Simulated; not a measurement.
## Cs on Ru(0001): change of the work function: cost of one run

Plane-wave DFT, RPBE, built-in PAW. The cell holds 17 atoms.

input.yaml reads:

```yaml
crystal:
  lattice:
    - [5.4, 0.0, 0.0]
    - [2.7, 4.6765371804, 0.0]
    - [0.0, 0.0, 28.1982579302]
  atoms:
    - { symbol: Ru, position: [0.3333333333, 0.3333333333, 0.319168653] }
    - { symbol: Ru, position: [0.0, 0.0, 0.395003125] }
    - { symbol: Ru, position: [0.3333333333, 0.3333333333, 0.4722024372] }
[... 8 atom lines left out ...]
    - { symbol: Ru, position: [0.5, 0.0, 0.5465432461] }
    - { symbol: Ru, position: [0.8333333333, 0.8333333333, 0.319168653] }
    - { symbol: Ru, position: [0.5, 0.5, 0.395003125] }
    - { symbol: Ru, position: [0.8333333333, 0.8333333333, 0.4722024372] }
    - { symbol: Ru, position: [0.5, 0.5, 0.5465432461] }
    - { symbol: Cs, position: [0.1666666667, 0.1666666667, 0.680831347] }
kpoints:
  mp_grid: { grid: [7, 7, 1] }
hamiltonian:
  xc: rpbe
scf:
  occupations: { method: fermi_dirac, width: 0.1 }
  convergence: { dr2_threshold: 1.0e-08 }
efield:
  axis: 3
  dipole_correction: true
  ramp_position: 0.97
  ramp_width: 0.06
relax:
  f_tol: 0.02
  max_steps: 60
  constraints: [{ sites: [0, 1, 4, 5, 8, 9, 12, 13] }]
output:
  bader: true
  dos: { projected: true, e_range: [-8, 4] }
  write_potential: true
  write_density: true
  volumetric_format: npy
  elf: true
```

On the command line:

```sh
$ dft run input.yaml --threads 4 --pin off --max-ram 6144MiB --backend cpu --events-out ev --progress --plain --runs-dir out
```

The cutoff in use is 420 eV. For reference, a run of the same kind (4 atoms, 21 k-points, 39 bands and 3,063 plane waves; 24 SCF cycles) took 25 s and 0.46 GiB on the same hardware.

Q: Estimate wall time and peak memory on 4 threads of Arm Neoverse N1, shared host.

A cutoff of 420 eV is a sphere of radius 10.5 Å⁻¹, so a cell of 712 Å³ holds about V·G³/6π² = 13,917 plane waves. At two electrons a band, the 265 electrons need 133 bands, and 26 more are carried. Symmetry cuts the 7×7×1 mesh from 49 to 8 points. The run has 8 k-points, 159 bands and 13,841 plane waves. Taking the work of a cycle as k-points × spins × bands × plane waves, that is 7 times the reference, or 2.9 min at the reference's 24 cycles. The run needed 65 SCF cycles over 6 ionic steps, which makes it about 7.8 min. One copy of the wavefunctions takes 0.26 GiB at 16 bytes a coefficient, against 0.037 GiB in the reference; grids, projectors and work arrays come on top. Measured: about 8.2 min, with a peak of 2.8 GiB. The estimate holds within 25 %.

[Logs are printed without paths, hosts, clocks, repeated set-up lines and the standing remarks that a program may print on its own settings, such as how far it seeks lower states.]

[Hosts, paths, dates, database ids (printed as entryN), source tags and the programs' standing remarks are cut or masked in the printed files.]

[Maps of the electrostatic potential energy from the program leave out the sawtooth potential of an applied field or a dipole correction, so their vacuum need not be flat; planar profiles and work functions include it.]
